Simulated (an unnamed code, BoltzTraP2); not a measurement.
**NaCuCl2 (invented, alpha-NaFeO2 type): deformation potentials from strained cells**

What does a small strain do to the gap and valleys of NaCuCl2 (invented, alpha-NaFeO2 type)? The cell was relaxed beforehand at this level; its volume lies 7.1 % under that of the starting entry.

Program: the unnamed code. Level of theory: DFT PBEsol, scalar-relativistic, plane waves, PAW. Results are calculated unless marked as measured.

**1. The starting structure**

The structure is trigonal, space group R-3m (No. 166). The conventional cell has a = 3.752 Å, b = 3.752 Å, c = 18.112 Å, α = 90.00°, β = 90.00°, γ = 120.00°. Na has 6 Cl at 2.76 Å nearest. Nearest to Cu lie 6 Cl at 2.53 Å. Nearest to Cl lie 3 Cu at 2.53 Å and 3 Na at 2.76 Å. Farther neighbours and most contacts between anions are not listed.

Coordinates:

```cif
data_structure
_symmetry_space_group_name_H-M 'R-3m:H'
_symmetry_Int_Tables_number 166
_cell_length_a 3.7523
_cell_length_b 3.7523
_cell_length_c 18.1124
_cell_angle_alpha 90.000
_cell_angle_beta 90.000
_cell_angle_gamma 120.000
_cell_volume 220.85
loop_
_atom_site_label
_atom_site_type_symbol
_atom_site_symmetry_multiplicity
_atom_site_Wyckoff_symbol
_atom_site_fract_x
_atom_site_fract_y
_atom_site_fract_z
_atom_site_occupancy
Na1 Na 3 a 0.00000 0.00000 0.00000 1
Cu1 Cu 3 b 0.66667 0.33333 0.83333 1
Cl1 Cl 6 c 0.33333 0.66667 0.90581 1
```

**2. Tighter thresholds**

The runs that follow take small differences, which need a base closer to rest than an ordinary relaxation gives.

input.yaml reads:

```yaml
crystal:
  lattice:
    - [1.8761565768, 1.0831996657, 6.0374729318]
    - [-1.8761565768, 1.0831996657, 6.0374729318]
    - [0.0, -2.1663988483, 6.0374730185]
  atoms:
    - { symbol: Na, position: [1.0, 0.0, 0.0] }
    - { symbol: Cu, position: [0.5, 0.5, 0.5] }
    - { symbol: Cl, position: [0.2391473185, 0.2391473185, 0.2391473185] }
    - { symbol: Cl, position: [0.7608526815, 0.7608526815, 0.7608526815] }
kpoints:
  mp_grid: { grid: [9, 9, 9] }
hamiltonian:
  xc: pbesol
scf:
  occupations: { method: fixed }
output:
  forces: true
  stress: true
  eigenvalues: true
relax:
  adjacent_minimum: "off"
  f_tol: 0.001
  max_steps: 60
  cell: { stress_tol: 0.01 }
```

Started as:

```
> dft run input.yaml --threads 2 --pin off --max-ram 5120MiB --backend cpu --events-out ev --progress --plain --runs-dir out
```

Numbers of over 12 decimals in the logs are rounded to 6 here.

What it wrote:

```text
[...]
cell:  # Å, volume = 73.5672 Å³
    - [1.875001, 1.082532, 6.040750]
    - [-1.875001, 1.082532, 6.040750]
    - [0, -2.165064, 6.040750]
  atoms:
    - { symbol: Na, position: [1.0, 0.0, -5.551115123125783e-17] }
    - { symbol: Cu, position: [0.5, 0.5, 0.5] }
    - { symbol: Cl, position: [0.239157, 0.239157, 0.239157] }
    - { symbol: Cl, position: [0.760843, 0.760843, 0.760843] }
[key lines of the parts left out:]
SCF converged after 6 iterations
Free energy (F): -10190.175764 eV
Fermi energy:    6.848772 eV
P = ⅓ Tr σ = 0.0044 GPa (0.044 kbar)
```

It took 5.3 s on 2 threads of AMD EPYC 9R45, shared host; peak memory 0.52 GiB.

Relaxation path:

```csv
step,energy less that of the first step (eV),largest force component (eV/Å),pressure (GPa),volume (Å³)
1,0.0000,0.0005,-0.03,73.62
2,0.0000,0.0009,-0.01,73.59
3,0.0000,0.0006,0.00,73.57
4*,0.0000,0.0006,0.00,73.57
```

Relaxation steps marked * repeat the geometry before them on a plane-wave basis chosen anew for their cell, so energy and pressure can jump there.

The run keeps the 12 symmetry operations that it works with, so distortions that break them were not tested.

```csv
"conventional cell, symmetrised",before,after,change
a (Å),3.752,3.750,-0.1 %
b (Å),3.752,3.750,-0.1 %
c (Å),18.112,18.122,+0.1 %
volume (Å³/atom),18.40,18.39,-0.1 %
```

The relaxed structure:

```xyz
4
Lattice="1.8750 1.0825 6.0407 -1.8750 1.0825 6.0407 0.0000 -2.1651 6.0407" Properties=species:S:1:pos:R:3 pbc="T T T"
Na    1.8750    1.0825    6.0407
Cu    0.0000    0.0000    9.0611
Cl    0.0000    0.0000    4.3341
Cl    0.0000    0.0000   13.7882
```

This step gave:

| Quantity | Value |
| --- | --- |
| free energy | -10190.1758 eV |
| pressure | 0.004377 GPa |
| energy per atom | -2547.5439 eV |
| volume per atom | 18.39 Å³ |
| VBM k | 0.4444, 0.4444, 0.4444 |
| CBM k | 0, 0, 0 |
| gap on the ground-state mesh | 1.490 eV |
| direct gap on the ground-state mesh | 1.532 eV |

The cell shrank by 0.1 % in volume.

**3. Effective masses**

Central differences along 13 directions give the curvature at each extremum. Two step lengths are used, which the caption names.

input.yaml reads:

```yaml
crystal:
  lattice:
    - [1.875000926, 1.0825324505, 6.0407495357]
    - [-1.875000926, 1.0825324505, 6.0407495357]
    - [0.0, -2.1650644175, 6.0407496224]
  atoms:
    - { symbol: Na, position: [1.0, 0.0, 0.0] }
    - { symbol: Cu, position: [0.5, 0.5, 0.5] }
    - { symbol: Cl, position: [0.2391567702, 0.2391567702, 0.2391567702] }
    - { symbol: Cl, position: [0.7608432298, 0.7608432298, 0.7608432298] }
kpoints:
  mp_grid: { grid: [9, 9, 9] }
hamiltonian:
  xc: pbesol
scf:
  occupations: { method: gaussian, width: 0.01 }
  n_extra_bands: 10
output:
  eigenvalues: true
  eigenstates:
    kpoints:
      - [0.0, 0.0, 0.0]
      - [0.002387325, -0.002387325, 0.0]
      - [0.001378323, 0.001378323, -0.002756646]
      - [0.007691321, 0.007691321, 0.007691321]
      - [0.002662716, -0.000713472, -0.001949243]
      - [0.000713472, -0.002662716, 0.001949243]
      - [0.007126679, 0.003750491, 0.005438585]
      - [-0.003750491, -0.007126679, -0.005438585]
      [... 151 more points cut here ...]
checkpoint:
  read: start.run
  write: ck
  compress: false
  write_wavefunctions: false
  write_every: 100000
```

What it wrote:

```text
Warning: checkpoint.read: basis.xc_grid differs: saved 2, current 1 (points along each axis for each point of the dense box; where the key is left out runs that use forces, runs that use the stress, dielectric runs by a finite field, finite-displacement phonons, runs of phonons.displacement_patterns under a GGA or a meta-GGA, phonons by method: dfpt, dielectric runs by the response, runs on support functions, runs on [...]
[...]
--- Band table (eV; the first three rows and the last of 85) ---
  k-point 0: bands = [... 17 lower, 5.8626, 6.0241, 6.8063, 6.8063, 8.3386, 10.4984, 13.6672, 13.6672, ... 6 higher]
  k-point 1: bands = [... 17 lower, 5.9271, 6.0650, 6.7007, 6.7739, 8.8478, 10.9466, 12.8012, 13.9364, ... 6 higher]
  k-point 2: bands = [... 17 lower, 6.0342, 6.1251, 6.5834, 6.7271, 9.9043, 11.4950, 12.3616, 14.1608, ... 6 higher]
  k-point 84: bands = [... 17 lower, 5.9259, 6.0681, 6.6836, 6.8171, 10.1220, 10.7746, 12.7049, 13.5234, ... 6 higher]
[key lines of the parts left out:]
SCF converged after 2 iterations
Free energy (F): -10190.175762 eV
Fermi energy:    7.593733 eV
```

The job ended after 2.5 s (2 threads; peak memory 0.5 GiB).

Numbers from this step:

```
gap                             : 1.488 eV
least direct gap at the extrema : 1.532 eV
```

Principal masses from central differences at 0.008 and 0.03 1/Å; none where several bands meet, where no mass tensor could be fitted or where the gap at the point is too small for a parabola. Band extrema:

```csv
band,point,k1,k2,k3,valleys in the zone,degeneracy,E - E_VBM (eV),direct gap there (eV),m1 (m_e),m2 (m_e),m3 (m_e),DOS mass of one valley (m_e),conductivity mass (m_e),non-parabolicity (1/eV)
conduction,Γ,0,0,0,1,1,1.488,1.532,0.324,0.324,0.336,0.328,0.328,-
valence,T,-0.5,-0.5,-0.5,1,2,0,2.991,-,-,-,-,-,-
valence,F,0,-0.5,-0.5,3,2,-0.0381,2.833,-,-,-,-,-,-
```

The refined gap is 1.488 eV, within a few meV of the value on the ground-state mesh.

**4. Strained cell: uniform, +0.5 %**

Uniform scaling of the cell gives the volume potentials and the stiffness against it.

The cell differs from the one that the last finished run ended in (a 6.417 → 6.449 Å, b 6.417 → 6.449 Å, c 6.417 → 6.449 Å).

input.yaml reads:

```yaml
crystal:
  lattice:
    - [1.8843759306, 1.0879451127, 6.0709532834]
    - [-1.8843759306, 1.0879451127, 6.0709532834]
    - [0.0, -2.1758897396, 6.0709533705]
  atoms:
    - { symbol: Na, position: [1.0, 0.0, 0.0] }
    - { symbol: Cu, position: [0.5, 0.5, 0.5] }
    - { symbol: Cl, position: [0.2391567702, 0.2391567702, 0.2391567702] }
    - { symbol: Cl, position: [0.7608432298, 0.7608432298, 0.7608432298] }
kpoints:
  mp_grid: { grid: [9, 9, 9] }
hamiltonian:
  xc: pbesol
scf:
  occupations: { method: gaussian, width: 0.01 }
  n_extra_bands: 8
output:
  forces: true
  stress: true
  eigenvalues: true
  eigenstates: { kpoints: [[0.0, 0.0, 0.0], [0.5, 0.5, 0.5]] }
  write_potential: true
  volumetric_format: npy
relax:
  adjacent_minimum: "off"
  f_tol: 0.002
  max_steps: 30
```

What it wrote:

```text
[...]
--- Relaxed structure (3 steps of the walk, 3 accepted, 0 SCFs on fresh bases) ---
  F+E_penalty+E_count = -10190.17353214 eV   max|allowed force component| = 1.657e-5 eV/Å
  atoms:
    - { symbol: Na, position: [1.0, 0.0, 5.551115123125783e-17] }
    - { symbol: Cu, position: [0.5, 0.5, 0.5] }
    - { symbol: Cl, position: [0.238915, 0.238915, 0.238915] }
    - { symbol: Cl, position: [0.761085, 0.761085, 0.761085] }
[key lines of the parts left out:]
SCF converged after 5 iterations
Free energy (F): -10190.173532 eV
Fermi energy:    7.392925 eV
P = ⅓ Tr σ = -0.6375 GPa (-6.375 kbar)
```

The job ended after 4.3 s (2 threads; peak memory 0.52 GiB).

Hardly anything moved in the relaxation; the energy changed by under 0.2 meV an atom.

From the run's Fermi level; bands 1 to 21 are filled. Levels at the listed points:

```csv
k1,k2,k3,band 19 (eV),band 20 (eV),band 21 (eV),band 22 (eV),band 23 (eV),band 24 (eV)
0,0,0,-1.52,-0.7547,-0.7547,0.7149,2.929,6.089
0.5,0.5,0.5,-1.542,-0.7138,-0.7138,2.205,2.759,5.063
```

The pressure is -0.64 GPa.

**5. Strained cell: uniform, -0.5 %**

The same strain reversed: the difference of the two runs gives the linear term.

The cell differs from the one that the last finished run ended in (a 6.449 → 6.385 Å, b 6.449 → 6.385 Å, c 6.449 → 6.385 Å).

input.yaml, as its differences from that of step 4:

```diff
@@ -2,5 +2,5 @@
   lattice:
-    - [1.8843759306, 1.0879451127, 6.0709532834]
-    - [-1.8843759306, 1.0879451127, 6.0709532834]
-    - [0.0, -2.1758897396, 6.0709533705]
+    - [1.8656259213, 1.0771197882, 6.0105457881]
+    - [-1.8656259213, 1.0771197882, 6.0105457881]
+    - [0.0, -2.1542390954, 6.0105458743]
   atoms:
```

What it wrote:

```text
[...]
Crystal: 4 atoms, lattice volume = 72.469 Å³
Basis set: ecut = 420 eV, 1437 PW (Γ), FFT grids on a1−a2, a2, −a2+a3, exchange–correlation on 50×90×50 points (8 copies of the dense FFT grid, shifted against one another)
Bands: 29, of which v1, the nominal top of the filled ones, is band 21 counted from 1 (20 counted from 0)
Symmetry: 12 space group operations
[...]
--- Relaxed structure (3 steps of the walk, 3 accepted, 0 SCFs on fresh bases) ---
  F+E_penalty+E_count = -10190.17339252 eV   max|allowed force component| = 1.952e-5 eV/Å
  atoms:
    - { symbol: Na, position: [1.0, -5.551115123125783e-17, 0.0] }
    - { symbol: Cu, position: [0.500000, 0.500000, 0.500000] }
    - { symbol: Cl, position: [0.239409, 0.239409, 0.239409] }
    - { symbol: Cl, position: [0.760591, 0.760591, 0.760591] }
[key lines of the parts left out:]
SCF converged after 5 iterations
Free energy (F): -10190.173393 eV
Fermi energy:    7.798974 eV
P = ⅓ Tr σ = 0.6963 GPa (6.963 kbar)
```

Wall time 4.3 s (2 threads); peak memory 0.52 GiB.

No atom moved by 0.005 Å in the relaxation.

From the run's Fermi level; bands 1 to 21 are filled. Levels at the listed points:

```csv
k1,k2,k3,band 19 (eV),band 20 (eV),band 21 (eV),band 22 (eV),band 23 (eV),band 24 (eV)
0,0,0,-1.622,-0.8217,-0.8217,0.7762,2.88,6.057
0.5,0.5,0.5,-1.643,-0.7749,-0.7749,2.289,2.793,5.108
```

The pressure is 0.70 GPa.

**6. Strained cell: along x, +0.5 %**

A stretch along x gives the potentials and stresses for that axis.

input.yaml, as its differences from that of step 5:

```diff
@@ -2,5 +2,5 @@
   lattice:
-    - [1.8656259213, 1.0771197882, 6.0105457881]
-    - [-1.8656259213, 1.0771197882, 6.0105457881]
-    - [0.0, -2.1542390954, 6.0105458743]
+    - [1.8843759306, 1.0825324505, 6.0407495357]
+    - [-1.8843759306, 1.0825324505, 6.0407495357]
+    - [0.0, -2.1650644175, 6.0407496224]
   atoms:
```

What it wrote:

```text
[...]
Crystal: 4 atoms, lattice volume = 73.935 Å³
Basis set: ecut = 420 eV, 1451 PW (Γ), FFT grids on a1−a2, a2, −a2+a3, exchange–correlation on 54×90×54 points (8 copies of the dense FFT grid, shifted against one another)
Bands: 29, of which v1, the nominal top of the filled ones, is band 21 counted from 1 (20 counted from 0)
Symmetry: 4 space group operations
[...]
--- Relaxed structure (4 steps of the walk, 4 accepted, 0 SCFs on fresh bases) ---
  F+E_penalty+E_count = -10190.17553951 eV   max|allowed force component| = 6.689e-4 eV/Å
  atoms:
    - { symbol: Na, position: [1.0, 0.0, 1.1102230246251565e-16] }
    - { symbol: Cu, position: [0.5, 0.5, 0.500000] }
    - { symbol: Cl, position: [0.241023, 0.241023, 0.235209] }
    - { symbol: Cl, position: [0.758977, 0.758977, 0.764791] }
[key lines of the parts left out:]
SCF converged after 6 iterations
Free energy (F): -10190.175540 eV
Fermi energy:    7.531412 eV
P = ⅓ Tr σ = -0.2155 GPa (-2.155 kbar)
```

Run time: 13 s. Hardware: 2 threads; peak memory 0.67 GiB.

The steps of the relaxation:

```csv
step,energy less that of the first step (eV),largest force component (eV/Å)
1,0.0000,0.0110
2,0.0000,0.0099
3,-0.0001,0.0062
4,-0.0002,0.0007
```

Forces are held to the 4 operations that the run works with; a distortion that breaks them can't arise in this run.

The atoms that moved most (Å):

```csv
atom,dx,dy,dz,length
Cl4,0.000,-0.013,0.001,0.013
Cl3,0.000,0.013,-0.001,0.013
```

The relaxed structure:

```
Na Cu Cl
1.0
     1.88438    1.08253    6.04075
    -1.88438    1.08253    6.04075
     0.00000   -2.16506    6.04075
Na Cu Cl
1 1 2
Direct
  0.00000 0.00000 0.00000
  0.50000 0.50000 0.50000
  0.24102 0.24102 0.23521
  0.75898 0.75898 0.76479
```

From the run's Fermi level; bands 1 to 21 are filled. Levels at the listed points:

```csv
k1,k2,k3,band 19 (eV),band 20 (eV),band 21 (eV),band 22 (eV),band 23 (eV),band 24 (eV)
0,0,0,-1.56,-0.7976,-0.7719,0.7284,2.898,6.016
0.5,0.5,0.5,-1.583,-0.7561,-0.7271,2.223,2.764,5.085
```

**7. Strained cell: along x, -0.5 %**

The opposite sign, so that central differences cancel the even orders.

input.yaml, as its differences from that of step 6:

```diff
@@ -2,4 +2,4 @@
   lattice:
-    - [1.8843759306, 1.0825324505, 6.0407495357]
-    - [-1.8843759306, 1.0825324505, 6.0407495357]
+    - [1.8656259213, 1.0825324505, 6.0407495357]
+    - [-1.8656259213, 1.0825324505, 6.0407495357]
     - [0.0, -2.1650644175, 6.0407496224]
```

What it wrote:

```text
[...]
Crystal: 4 atoms, lattice volume = 73.199 Å³
Basis set: ecut = 420 eV, 1443 PW (Γ), FFT grids on a1−a2, a2, −a2+a3, exchange–correlation on 50×90×54 points (8 copies of the dense FFT grid, shifted against one another)
Bands: 29, of which v1, the nominal top of the filled ones, is band 21 counted from 1 (20 counted from 0)
Symmetry: 4 space group operations
[...]
--- Relaxed structure (4 steps of the walk, 4 accepted, 0 SCFs on fresh bases) ---
  F+E_penalty+E_count = -10190.17549068 eV   max|allowed force component| = 3.980e-4 eV/Å
  atoms:
    - { symbol: Na, position: [1.0, -5.551115123125783e-17, 5.551115123125783e-17] }
    - { symbol: Cu, position: [0.500000, 0.500000, 0.500000] }
    - { symbol: Cl, position: [0.237594, 0.237594, 0.242545] }
    - { symbol: Cl, position: [0.762406, 0.762406, 0.757455] }
[key lines of the parts left out:]
SCF converged after 6 iterations
Free energy (F): -10190.175491 eV
Fermi energy:    7.670468 eV
P = ⅓ Tr σ = 0.2372 GPa (2.372 kbar)
```

Run time: 13 s. Hardware: 2 threads; peak memory 0.67 GiB; 25 s of CPU time.

The steps of the relaxation:

```csv
step,energy less that of the first step (eV),largest force component (eV/Å)
1,0.0000,0.0107
2,0.0000,0.0095
3,-0.0001,0.0055
4,-0.0001,0.0004
```

The run keeps the 4 symmetry operations that it works with, so distortions that break them were not tested.

The atoms that moved most (Å):

```csv
atom,dx,dy,dz,length
Cl3,0.000,-0.011,0.002,0.011
Cl4,0.000,0.011,-0.002,0.011
```

The relaxed structure:

```xyz
4
Lattice="1.8656 1.0825 6.0407 -1.8656 1.0825 6.0407 0.0000 -2.1651 6.0407" Properties=species:S:1:pos:R:3 pbc="T T T"
Na    1.8656    1.0825    6.0407
Cu    0.0000    0.0000    9.0611
Cl    0.0000   -0.0107    4.3357
Cl    0.0000    0.0107   13.7866
```

From the run's Fermi level; bands 1 to 21 are filled. Levels at the listed points:

```csv
k1,k2,k3,band 19 (eV),band 20 (eV),band 21 (eV),band 22 (eV),band 23 (eV),band 24 (eV)
0,0,0,-1.594,-0.8174,-0.7932,0.7486,2.897,6.035
0.5,0.5,0.5,-1.615,-0.7741,-0.7473,2.258,2.776,5.069
```

First to last step the energy falls by 0.000 eV; the largest move, 0.011 Å, is that of Cl3 and 1 other atom alike.

(Part 1 of 2 ends here.)

[Launcher and loader lines and one remark on files are left out of these logs.]

[Logs are printed without paths, hosts, clocks, repeated set-up lines and the standing remarks that a program may print on its own settings, such as how far it seeks lower states.]

[Hosts, paths, dates, database ids (printed as entryN), source tags and the programs' standing remarks are cut or masked in the printed files.]
